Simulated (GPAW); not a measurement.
Two runs on TlSe (GaSe-type monolayer).

The cell holds 4 atoms: 2 Tl and 2 Se. Its edges and angles: a = 4.047 Å, b = 4.047 Å, c = 16.100 Å, α = 90.0°, β = 90.0°, γ = 120.0°. Vacuum lies along c.

```xyz
4
Lattice="4.0468 0.0000 0.0000 -2.0234 3.5046 0.0000 0.0000 0.0000 16.1000" Properties=species:S:1:pos:R:3
Tl    0.0000    2.3364    9.4386
Tl    0.0000    2.3364    6.6614
Se    2.0234    1.1682   10.7440
Se    2.0234    1.1682    5.3560
```

The structure was relaxed with LDA. The runs that relaxed it are not among those shown. Spin-orbit coupling is left out unless a run names it.

The first (GPAW, one-shot HSE06 on LDA, PAW, 6×6×1 mesh, static) moved the gap on the mesh from 0.88 eV to 1.48 eV.

**Question.** What gap does the second give (GPAW, G0W0 on LDA, extrapolated in the cutoff, PAW, 6×6×1 mesh, screening to 60 eV, full frequency, Hilbert transform)?

1.89 eV, that is +0.42 eV from the first. The hybrid holds a fixed share of exchange, while G0W0 computes the screening of this system.

These stock PAW sets were not made for GW; the filled d or f shell of Se lies in the frozen core, which bears on start and correction.

In the G0W0, extrapolated in the cutoff run levels were corrected at 2 k points alone, so a gap called «on the mesh» is the least over those, and an edge elsewhere would be missed.

Measured cost of this study's runs, whether or not they are used above (GPAW, TlSe, 4 atoms, cutoff 450 eV), all on 8 MPI ranks of Arm Neoverse N1, shared host:

| run | level | k-mesh | bands | screening cutoff | frequencies | wall time |
| --- | --- | --- | --- | --- | --- | --- |
| SCF | LDA | 9×9×1 | – | – | – | 11 s |
| states at fixed density | LDA | 6×6×1 | 250 | – | – | 2 min |
| hybrid levels | HSE06 on LDA | 6×6×1 | – | – | – | 5.7 s |
| G0W0 | LDA | 6×6×1 | – | 60 eV | full frequency | 4.2 min |

Each time is that of one step. Some steps read the files of earlier runs, which need not all be listed here.

[Paths, hosts, dates, memory and timing lines, banners, echoed tables and standing remarks are left out of the program output.]

[Logs are printed without paths, hosts, clocks, repeated set-up lines and the standing remarks that a program may print on its own settings, such as how far it seeks lower states.]

[Runs of the session that timed out or met a known fault of the program may be left out.]

[Hosts, paths, dates, database ids (printed as entryN), source tags and the programs' standing remarks are cut or masked in the printed files.]
